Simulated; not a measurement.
# Cd8Se7S (random zinc-blende alloy of CdS and CdSe): energy less the lowest against volume, fitted and tested on a withheld row

System: Cd8Se7S (random zinc-blende alloy of CdS and CdSe), 32 Cd, 28 Se and 4 S in the cell. Zinc-blende CdS, 2 x 2 x 2 conventional cells, 28 of 32 S sites given to Se at random (x = 0.875), lattice by Vegard's rule (a = 6.045 A); displaced by a Gaussian of 0.02 A. From the study “Scanning the volume in random zinc-blende alloy of CdS and CdSe”.

Method: Kohn-Sham DFT, PBE, PAW set soft_1 (large core), plane waves. One k-point samples the zone, so gaps and level spacings can miss the band edges. The program's warnings: datasets by core. With the ions carried along unrelaxed the modulus tends to lie above the relaxed one. Local and semilocal functionals put gaps too low. Spin–orbit coupling is left out, and it can shift gaps where Se states form a band edge.

The atoms were relaxed once at the start and then carried along with the cell. A modulus read from these rows is that of clamped ions, which lies above the relaxed one where the sites aren't fixed by symmetry.

Computed values, one withheld:

```tsv
volume (Å³/atom)	energy less the lowest (meV/atom)
26.502	46.68
27.331	21.70
28.159	6.64
28.987	0.00
29.815	?
30.643	7.16
31.471	19.03
```

Q: What energy less the lowest should the row at volume = 29.815 Å³/atom hold? Fit a suitable law to the other rows.

**Law.** Energy against volume follows the Birch–Murnaghan form, which is a polynomial in the Eulerian strain: third order, a cubic in t = (V/28.987)^(−2/3) − 1. In symbols, E = c0 + c1 t + c2 t² + c3 t³, with energy less the lowest in meV/atom.

**Fit.** Least squares on 6 rows gives c0 = -0.004661, c1 = 150.74, c2 = 9678.44 and c3 = 3039.22.

```tsv
volume (Å³/atom)	t	computed	fit	computed − fit
26.502	0.061573	46.68	46.679	0.001
27.331	0.039996	21.70	21.702	-0.002
28.159	0.019508	6.64	6.642	-0.002
28.987	0	0.00	-0.005	0.005
30.643	-0.03636	7.16	7.164	-0.004
31.471	-0.053338	19.03	19.028	0.002
```

The slope vanishes at t = -0.007816, so the minimum lies at V = 28.987 × (1 + t)^(−3/2) = 29.33 Å³/atom. There B = V d²E/dV² = (4/9)(1 + t)² (d²E/dt²) / V = 45.9 GPa.

**Prediction.** At volume = 29.815 Å³/atom, t = -0.018601, so the law predicts 0.521 meV/atom. The computed value is 0.52 meV/atom, within one unit of its last digit of the prediction. The row lies between fitted rows, so this is an interpolation. The miss is of the size of the rounding of the printed values.

Wall times in the study that this comes from, which may hold more runs than are used here (single point, PBE, Cd8Se7S, 64 atoms, k-mesh 1×1×1, cutoff 420 eV): 7 runs, 25 to 33 s each, on 4 threads of Arm Neoverse V1, shared host.

[Logs are printed without paths, hosts, clocks, repeated set-up lines and the standing remarks that a program may print on its own settings, such as how far it seeks lower states.]

[Hosts, paths, dates, database ids (printed as entryN), source tags and the programs' standing remarks are cut or masked in the printed files.]

[Scripts of this kind were picked in part by their result: those with far moves, changed bonds, near-zero gaps or large misses at database cells are mostly left out.]
